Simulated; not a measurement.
# A breaking trace: H2, between Ni (111) faces with pyramids

When does the contact break, and what does it conduct before?

Program: an electronic-structure code. Level of theory: DFT PBE, plane waves, PAW; relaxation of a junction, electrodes held but for their tips, in the first sound run; inputs show where later runs differ. Results are calculated unless marked as measured.

## (1) Starting point

The cell holds 64 atoms: 62 Ni and 2 H. Its edges and angles: a = 7.467 Å, b = 7.467 Å, c = 21.956 Å, α = 90.0°, β = 90.0°, γ = 60.0°. Electrodes: Ni (111) 3x3 face with a four-atom pyramid; the apex atoms were set 3.950 Å apart. Regions: lower lead, 31 atoms (31 Ni); bridge, 2 atoms (2 H); upper lead, 31 atoms (31 Ni). The structure is stacked along c, and the current runs across the ab planes.

## (2) Relaxing the junction, displacement 0 Å

The bridge and the electrodes' tips relax, while 54 atoms stay at the lead's spacing, so that the ends still repeat as a lead.

File input.yaml:

```yaml
crystal:
  lattice:
    - [7.4670476093, 0.0, 0.0]
    - [3.7335238047, 6.4666529209, 0.0]
    - [0.0, 0.0, 21.9559383153]
  atoms:
    - { symbol: Ni, position: [0.722222222, 0.722222222, 0.0], spin: 0.8 }
    - { symbol: Ni, position: [0.722222222, 0.055555556, 0.0], spin: 0.8 }
    - { symbol: Ni, position: [0.722222222, 0.388888889, 0.0], spin: 0.8 }
    - { symbol: Ni, position: [0.055555556, 0.722222222, 0.0], spin: 0.8 }
    - { symbol: Ni, position: [0.055555556, 0.055555556, 0.0], spin: 0.8 }
    - { symbol: Ni, position: [0.055555556, 0.388888889, 0.0], spin: 0.8 }
    - { symbol: Ni, position: [0.388888889, 0.722222222, 0.0], spin: 0.8 }
    - { symbol: Ni, position: [0.388888889, 0.055555556, 0.0], spin: 0.8 }
    - { symbol: Ni, position: [0.388888889, 0.388888889, 0.0], spin: 0.8 }
    - { symbol: Ni, position: [0.833333333, 0.833333333, 0.092561425], spin: 0.8 }
    - { symbol: Ni, position: [0.833333333, 0.166666667, 0.092561425], spin: 0.8 }
    - { symbol: Ni, position: [0.833333333, 0.5, 0.092561425], spin: 0.8 }
    - { symbol: Ni, position: [0.166666667, 0.833333333, 0.092561425], spin: 0.8 }
    - { symbol: Ni, position: [0.166666667, 0.166666667, 0.092561425], spin: 0.8 }
    - { symbol: Ni, position: [0.166666667, 0.5, 0.092561425], spin: 0.8 }
    - { symbol: Ni, position: [0.5, 0.833333333, 0.092561425], spin: 0.8 }
    - { symbol: Ni, position: [0.5, 0.166666667, 0.092561425], spin: 0.8 }
    - { symbol: Ni, position: [0.5, 0.5, 0.092561425], spin: 0.8 }
    - { symbol: Ni, position: [0.944444444, 0.944444444, 0.185122851], spin: 0.8 }
    - { symbol: Ni, position: [0.944444444, 0.277777778, 0.185122851], spin: 0.8 }
    - { symbol: Ni, position: [0.944444444, 0.611111111, 0.185122851], spin: 0.8 }
    - { symbol: Ni, position: [0.277777778, 0.944444444, 0.185122851], spin: 0.8 }
    - { symbol: Ni, position: [0.277777778, 0.277777778, 0.185122851], spin: 0.8 }
    - { symbol: Ni, position: [0.277777778, 0.611111111, 0.185122851], spin: 0.8 }
    - { symbol: Ni, position: [0.611111111, 0.944444444, 0.185122851], spin: 0.8 }
    - { symbol: Ni, position: [0.611111111, 0.277777778, 0.185122851], spin: 0.8 }
    - { symbol: Ni, position: [0.611111111, 0.611111111, 0.185122851], spin: 0.8 }
    - { symbol: Ni, position: [0.388888889, 0.388888889, 0.277684276], spin: 0.8 }
    - { symbol: Ni, position: [0.722222222, 0.388888889, 0.277684276], spin: 0.8 }
    - { symbol: Ni, position: [0.388888889, 0.722222222, 0.277684276], spin: 0.8 }
    - { symbol: Ni, position: [0.5, 0.5, 0.363766402], spin: 0.8 }
    - { symbol: H, position: [0.5, 0.5, 0.434362337], spin: 0.4 }
    - { symbol: H, position: [0.5, 0.5, 0.473076237], spin: 0.4 }
    - { symbol: Ni, position: [0.5, 0.5, 0.543672173], spin: 0.8 }
    - { symbol: Ni, position: [0.611111111, 0.611111111, 0.629754298], spin: 0.8 }
    - { symbol: Ni, position: [0.277777778, 0.611111111, 0.629754298], spin: 0.8 }
    - { symbol: Ni, position: [0.611111111, 0.277777778, 0.629754298], spin: 0.8 }
    - { symbol: Ni, position: [0.388888889, 0.388888889, 0.722315724], spin: 0.8 }
    - { symbol: Ni, position: [0.388888889, 0.722222222, 0.722315724], spin: 0.8 }
    - { symbol: Ni, position: [0.388888889, 0.055555556, 0.722315724], spin: 0.8 }
    - { symbol: Ni, position: [0.722222222, 0.388888889, 0.722315724], spin: 0.8 }
    - { symbol: Ni, position: [0.722222222, 0.722222222, 0.722315724], spin: 0.8 }
    - { symbol: Ni, position: [0.722222222, 0.055555556, 0.722315724], spin: 0.8 }
    - { symbol: Ni, position: [0.055555556, 0.388888889, 0.722315724], spin: 0.8 }
    - { symbol: Ni, position: [0.055555556, 0.722222222, 0.722315724], spin: 0.8 }
    - { symbol: Ni, position: [0.055555556, 0.055555556, 0.722315724], spin: 0.8 }
    - { symbol: Ni, position: [0.5, 0.5, 0.814877149], spin: 0.8 }
    - { symbol: Ni, position: [0.5, 0.833333333, 0.814877149], spin: 0.8 }
    - { symbol: Ni, position: [0.5, 0.166666667, 0.814877149], spin: 0.8 }
    - { symbol: Ni, position: [0.833333333, 0.5, 0.814877149], spin: 0.8 }
    - { symbol: Ni, position: [0.833333333, 0.833333333, 0.814877149], spin: 0.8 }
    - { symbol: Ni, position: [0.833333333, 0.166666667, 0.814877149], spin: 0.8 }
    - { symbol: Ni, position: [0.166666667, 0.5, 0.814877149], spin: 0.8 }
    - { symbol: Ni, position: [0.166666667, 0.833333333, 0.814877149], spin: 0.8 }
    - { symbol: Ni, position: [0.166666667, 0.166666667, 0.814877149], spin: 0.8 }
    - { symbol: Ni, position: [0.611111111, 0.611111111, 0.907438575], spin: 0.8 }
    - { symbol: Ni, position: [0.611111111, 0.944444444, 0.907438575], spin: 0.8 }
    - { symbol: Ni, position: [0.611111111, 0.277777778, 0.907438575], spin: 0.8 }
    - { symbol: Ni, position: [0.944444444, 0.611111111, 0.907438575], spin: 0.8 }
    - { symbol: Ni, position: [0.944444444, 0.944444444, 0.907438575], spin: 0.8 }
    - { symbol: Ni, position: [0.944444444, 0.277777778, 0.907438575], spin: 0.8 }
    - { symbol: Ni, position: [0.277777778, 0.611111111, 0.907438575], spin: 0.8 }
    - { symbol: Ni, position: [0.277777778, 0.944444444, 0.907438575], spin: 0.8 }
    - { symbol: Ni, position: [0.277777778, 0.277777778, 0.907438575], spin: 0.8 }
magnetization:
  spin_polarized: true
kpoints:
  mp_grid: { grid: [2, 2, 1] }
scf:
  occupations: { method: fermi_dirac, width: 0.1 }
hamiltonian:
  xc: pbe
relax:
  constraints:
    - { sites: [0, 1, 2, 3, 4, 5, 6, 7, 8, 9, 10, 11, 12, 13, 14, 15, 16, 17, 18, 19, 20, 21, 22, 23, 24, 25, 26, 37, 38, 39, 40, 41, 42, 43, 44, 45, 46, 47, 48, 49, 50, 51, 52, 53, 54, 55, 56, 57, 58, 59, 60, 61, 62, 63] }
  f_tol: 0.05
  max_steps: 45
```

Run with:

```console
$ dft run input.yaml --threads 16 --pin off --max-ram 61440MiB --backend cuda --events-out ev --progress --plain --runs-dir out --max-vram 78GiB
```

Numbers of over 12 decimals in the logs are rounded to 6 here.

Output:

```text
Engine: dft, aarch64-unknown-linux-gnu
Pseudopotentials: kind: paw
Pseudopotential: Ni, paw, valence charge 18, recommended cutoff 420 eV (normal), Ni.paw
Pseudopotential: H, paw, valence charge 1, recommended cutoff 420 eV (normal), H.paw
Functional definition: PBE
  parameter kappa = 0.804
  parameter beta = 0.066725
  exchange = pbe_x(kappa = kappa, mu = beta*pi^2/3)
  correlation = pbe_c(beta = beta)
[...]
Crystal: 64 atoms, lattice volume = 1060.182 Å³
Basis set: ecut = 420 eV, 20749 PW (Γ), exchange–correlation on 100×100×300 points (8 copies of the dense FFT grid, shifted against one another)
Bands: 702, of which v1, the nominal top of the filled ones, is band 559 counted from 1 (558 counted from 0)
Symmetry: 12 space group operations
Space group: P-3m1 (ITA 164), of the structure as read, at distance tolerance 1.0e-4 Å
Magnetic group: BNS 164.85 (UNI 1315), of the structure as read, at distance tolerance 1.0e-4 Å
k-points: 2 of 4
Non-local potential: Ni, projectors of the file, l = 0: 3, l = 1: 2, l = 2: 3, l = 3: 1
Non-local potential: H, projectors of the file, l = 0: 2, l = 1: 1
PAW form: soft (Blöchl's): semilocal exchange-correlation on the pseudo side does not see the compensation charge
PAW one-centre angular grid: Ni, 590 points (default); XC on 64 Gauss nodes
PAW one-centre angular grid: H, 110 points (default); XC on 64 Gauss nodes
Initial density: superposition of atomic densities (chi_scale 0.1, normalization cell)
Starting moments: Σ|m| = 50.4 μB on 64 of 64 sites
Initial wavefunctions: pseudopotential atomic-orbital guess
[...]
Functional: x = pbe(κ = 0.804, μ = 0.219515), c = pbe(β = 0.066725)
SCF iter   1: F=—  HF=-362023.103912 eV  |F-HF|=—  |Δ(HF+E_count)|=         —  Δρ=3.64e-2 (↑2.34e-2 ↓3.64e-2)  dr2=7.43e1  dr2_m=2.71e0  M=47.074 μB ∫|m|=50.437 μB  β_m=0.30  ethr=3.10e-3  ⟨swp⟩=6.0  Hψ=10914  notcnv=0  defer=134
Mixer restart at iter 1: flushing history
preconditioner: auto → none  [metal: Δε(μ)=0.002 eV  Ē_g=7.622 eV  σ=0.100 eV  W_gap=0.01  n_scr=372 (ndim 8)  ℏωp=28.4 eV  f_vac=0.294  D(μ)=112.76/eV (n_scr^D=1494)  sad-step TF]
SCF iter   2: F=—  HF=-362031.466729 eV  |F-HF|=—  |Δ(HF+E_count)|=    8.36e0  Δρ=2.01e-2 (↑1.96e-2 ↓2.01e-2)  dr2=1.12e2  dr2_m=1.93e0  M=45.732 μB ∫|m|=49.623 μB  β_m=0.16  ethr=3.10e-3  ⟨swp⟩=2.0  Hψ=3327  notcnv=0  defer=342
[...]
SCF iter  27: F=-362077.528150 eV  HF=-362077.528189 eV  |F-HF|=3.94e-5  |Δ(HF+E_count)|=   7.97e-9  Δρ=3.62e-5 (↑7.79e-6 ↓3.62e-5)  dr2=4.11e-5  dr2_m=2.36e-6  M=40.606 μB ∫|m|=46.781 μB  ethr=9.67e-10  ⟨swp⟩=1.0  Hψ=5632  notcnv=0
SCF 1 converged in 27 iterations: F = -362077.528150 eV  dr2 = 4.11e-5
  greatest PAW one-centre occupation: 1.001 electrons in one spin orbital (limit 2), on the Ni atom at site 30 (counted from 0), in its partial waves of l = 1
relax step   1: F+E_penalty+E_count = -362077.52814982 eV  Δ(F+E_penalty+E_count) = +0.000e0 eV  max|allowed force component| = 1.372e0 eV/Å  Δτ_max = 0.0000 Å  (27 SCF iters, dr2 threshold 6.25e-5 eV, accepted)
[...]
Starting moments: Σ|m| = 50.4 μB on 64 of 64 sites; this step starts from the density that it was given
[...]
iter 1 solved again at ethr=2.00e-5 eV; its pass at ethr=3.10e-3 eV (dr2=2.23e-1 eV) is discarded
SCF iter   1: F=—  HF=-362077.854784 eV  |F-HF|=—  |Δ(HF+E_count)|=         —  Δρ=4.38e-3 (↑3.43e-3 ↓4.38e-3)  dr2=2.05e-1  dr2_m=5.83e-2  M=40.668 μB ∫|m|=46.810 μB  β_m=0.65  ethr=2.00e-5  ⟨swp⟩=2.0  Hψ=10543  notcnv=0  defer=318
preconditioner: auto → none  [metal: Δε(μ)=0.007 eV  Ē_g=7.743 eV  σ=0.100 eV  W_gap=0.02  n_scr=108 (ndim 8)  ℏωp=28.4 eV  f_vac=0.313  D(μ)=106.84/eV (n_scr^D=1360)]
SCF iter   2: F=—  HF=-362078.065005 eV  |F-HF|=—  |Δ(HF+E_count)|=   2.10e-1  Δρ=5.26e-3 (↑2.60e-3 ↓5.26e-3)  dr2=5.00e0  dr2_m=7.62e-2  M=40.992 μB ∫|m|=47.144 μB  β_m=0.20  ethr=1.84e-5  ⟨swp⟩=2.8  Hψ=5320  notcnv=0  defer=339  recentre
[...]
SCF iter  18: F=-362077.885681 eV  HF=-362077.885711 eV  |F-HF|=2.97e-5  |Δ(HF+E_count)|=   1.12e-6  Δρ=3.81e-5 (↑8.23e-6 ↓3.81e-5)  dr2=3.09e-5  dr2_m=2.35e-6  M=40.608 μB ∫|m|=46.760 μB  ethr=3.09e-10  ⟨swp⟩=1.0  Hψ=6713  notcnv=0
SCF 2 converged in 18 iterations: F = -362077.885681 eV  dr2 = 3.09e-5
[...]
relax step   2: F+E_penalty+E_count = -362077.88568101 eV  Δ(F+E_penalty+E_count) = -3.575e-1 eV  max|allowed force component| = 7.529e-1 eV/Å  Δτ_max = 0.0665 Å  (18 SCF iters, dr2 threshold 1.00e-4 eV, accepted)
[...]
SCF 3 converged in 20 iterations: F = -362078.031767 eV  dr2 = 3.44e-5
relax step   3: F+E_penalty+E_count = -362078.03176670 eV  Δ(F+E_penalty+E_count) = -1.461e-1 eV  max|allowed force component| = 2.952e-1 eV/Å  Δτ_max = 0.0743 Å  (20 SCF iters, dr2 threshold 3.54e-5 eV, accepted)
[...]
relax step   4: F+E_penalty+E_count = -362078.03794773 eV  Δ(F+E_penalty+E_count) = -6.181e-3 eV  max|allowed force component| = 1.340e-1 eV/Å  Δτ_max = 0.0104 Å  (14 SCF iters, dr2 threshold 1.34e-5 eV, accepted)
[...]
relax step   5: F+E_penalty+E_count = -362078.03920650 eV  Δ(F+E_penalty+E_count) = -1.259e-3 eV  max|allowed force component| = 2.643e-3 eV/Å  Δτ_max = 0.0074 Å  (15 SCF iters, dr2 threshold 2.76e-6 eV, accepted)
[...]
SCF 6 converged in 7 iterations: F = -362078.039209 eV  dr2 = 8.19e-8
relax step   6: F+E_penalty+E_count = -362078.03920887 eV  Δ(F+E_penalty+E_count) = -2.372e-6 eV  max|allowed force component| = 2.944e-3 eV/Å  Δτ_max = 0.0000 Å  (7 SCF iters, accepted)
SCF converged after 7 iterations
[...]
- { symbol: Ni, position: [0.388889, 0.722222, -2.0312501073510572e-10] }
    - { symbol: Ni, position: [0.388889, 0.055556, -2.0312501073510572e-10] }
    - { symbol: Ni, position: [0.388889, 0.388889, -2.0312501073510572e-10] }
    - { symbol: Ni, position: [0.833333, 0.833333, 0.092561] }
    - { symbol: Ni, position: [0.833333, 0.166667, 0.092561] }
    - { symbol: Ni, position: [0.833333, 0.500000, 0.092561] }
    - { symbol: Ni, position: [0.166666667, 0.833333, 0.092561] }
    - { symbol: Ni, position: [0.166667, 0.166667, 0.092561] }
    - { symbol: Ni, position: [0.166667, 0.500000, 0.092561] }
    - { symbol: Ni, position: [0.5, 0.833333, 0.092561] }
    - { symbol: Ni, position: [0.500000, 0.166667, 0.092561] }
    - { symbol: Ni, position: [0.500000, 0.500000, 0.092561] }
    - { symbol: Ni, position: [0.944444, 0.944444, 0.185123] }
    - { symbol: Ni, position: [0.944444, 0.277778, 0.185123] }
    - { symbol: Ni, position: [0.944444, 0.611111, 0.185123] }
    - { symbol: Ni, position: [0.277778, 0.944444, 0.185123] }
    - { symbol: Ni, position: [0.277777778, 0.277778, 0.185123] }
    - { symbol: Ni, position: [0.277777778, 0.611111, 0.185123] }
    - { symbol: Ni, position: [0.611111, 0.944444, 0.185123] }
    - { symbol: Ni, position: [0.611111, 0.277778, 0.185123] }
    - { symbol: Ni, position: [0.611111, 0.611111, 0.185123] }
    - { symbol: Ni, position: [0.392750, 0.392750, 0.272364] }
    - { symbol: Ni, position: [0.714501, 0.392750, 0.272364] }
    - { symbol: Ni, position: [0.392750, 0.714501, 0.272364] }
    - { symbol: Ni, position: [0.500000, 0.500000, 0.357092] }
    - { symbol: H, position: [0.500000, 0.500000, 0.433560] }
    - { symbol: H, position: [0.500000, 0.500000, 0.473878] }
    - { symbol: Ni, position: [0.500000, 0.500000, 0.550346] }
    - { symbol: Ni, position: [0.607250, 0.607250, 0.635075] }
    - { symbol: Ni, position: [0.285499, 0.607250, 0.635075] }
    - { symbol: Ni, position: [0.607250, 0.285499, 0.635075] }
    - { symbol: Ni, position: [0.388889, 0.388889, 0.722316] }
    - { symbol: Ni, position: [0.388889, 0.722222, 0.722316] }
    - { symbol: Ni, position: [0.388889, 0.055556, 0.722316] }
    - { symbol: Ni, position: [0.722222, 0.388889, 0.722316] }
    - { symbol: Ni, position: [0.722222, 0.722222, 0.722316] }
    - { symbol: Ni, position: [0.722222, 0.055556, 0.722316] }
    - { symbol: Ni, position: [0.055556, 0.388889, 0.722316] }
    - { symbol: Ni, position: [0.055556, 0.722222, 0.722316] }
    - { symbol: Ni, position: [0.055556, 0.055556, 0.722316] }
    - { symbol: Ni, position: [0.500000, 0.500000, 0.814877] }
    - { symbol: Ni, position: [0.5, 0.833333, 0.814877] }
[...]
- { symbol: Ni, position: [0.166667, 0.500000, 0.814877] }
    - { symbol: Ni, position: [0.166666667, 0.833333, 0.814877] }
    - { symbol: Ni, position: [0.166667, 0.166667, 0.814877] }
    - { symbol: Ni, position: [0.611111, 0.611111, 0.907439] }
    - { symbol: Ni, position: [0.611111, 0.944444, 0.907439] }
    - { symbol: Ni, position: [0.611111, 0.277778, 0.907439] }
    - { symbol: Ni, position: [0.944444, 0.611111, 0.907439] }
    - { symbol: Ni, position: [0.944444, 0.944444, 0.907439] }
    - { symbol: Ni, position: [0.944444, 0.277778, 0.907439] }
    - { symbol: Ni, position: [0.277777778, 0.611111, 0.907439] }
    - { symbol: Ni, position: [0.277778, 0.944444, 0.907439] }
    - { symbol: Ni, position: [0.277777778, 0.277778, 0.907439] }
```

It took 32 s on 1 × NVIDIA GB200 with 16 threads of Arm Neoverse V2, shared host; peak memory 1.8 GiB.

The steps of the relaxation:

```csv
step,energy less that of the first step (eV),largest force component (eV/Å)
1,0.0000,1.3720
2,-0.3575,0.7529
3,-0.5036,0.2952
4,-0.5098,0.1340
5,-0.5111,0.0026
6,-0.5111,0.0029
```

Forces are held to the 12 operations that the run works with; a distortion that breaks them can't arise in this run.

The atoms that moved most (Å):

| atom | dx | dy | dz | length |
| --- | --- | --- | --- | --- |
| Ni31 | 0.000 | 0.000 | -0.147 | 0.147 |
| Ni34 | 0.000 | 0.000 | 0.147 | 0.147 |
| Ni37 | 0.000 | 0.050 | 0.117 | 0.127 |
| Ni36 | 0.043 | -0.025 | 0.117 | 0.127 |
| Ni35 | -0.043 | -0.025 | 0.117 | 0.127 |
| Ni28 | 0.043 | 0.025 | -0.117 | 0.127 |
| Ni29 | -0.043 | 0.025 | -0.117 | 0.127 |
| Ni30 | 0.000 | -0.050 | -0.117 | 0.127 |

This step gave:

```yaml
energy_at_zero_smearing: -362076.3001 eV
total_moment: 40.61 μB
absolute_moment: 46.78 μB
```

Site moment by element, in μB:

```csv
element,atoms,mean,spread (r.m.s.),least,largest
Ni,62,0.691,0.069,0.634,0.889
H,2,-0.001,0.000,-0.001,-0.001
```

The atoms farthest from the mean of their element:

| atom | x, y, z (Å) | site moment (μB) |
| --- | --- | --- |
| Ni30 | 5.60, 4.62, 5.98 | 0.889 |
| Ni28 | 4.40, 2.54, 5.98 | 0.889 |
| Ni37 | 5.60, 1.85, 13.94 | 0.889 |
| Ni36 | 4.40, 3.93, 13.94 | 0.889 |
| Ni35 | 6.80, 3.93, 13.94 | 0.889 |
| Ni29 | 6.80, 2.54, 5.98 | 0.889 |
| Ni57 | 8.09, 6.11, 19.92 | 0.634 |
| Ni8 | 3.11, 0.36, 0.00 | 0.634 |

The largest force component on a free atom ends at 0.003 eV/Å, under the limit of 0.05. The apex atoms end 4.24 Å apart, and their nearest bridge atoms lie at 1.68 Å (Ni–H) and 1.68 Å (Ni–H).

(Part 1 of 7 ends here.)

[Logs are printed without paths, hosts, clocks, repeated set-up lines and the standing remarks that a program may print on its own settings, such as how far it seeks lower states.]

[Hosts, paths, dates, database ids (printed as entryN), source tags and the programs' standing remarks are cut or masked in the printed files.]
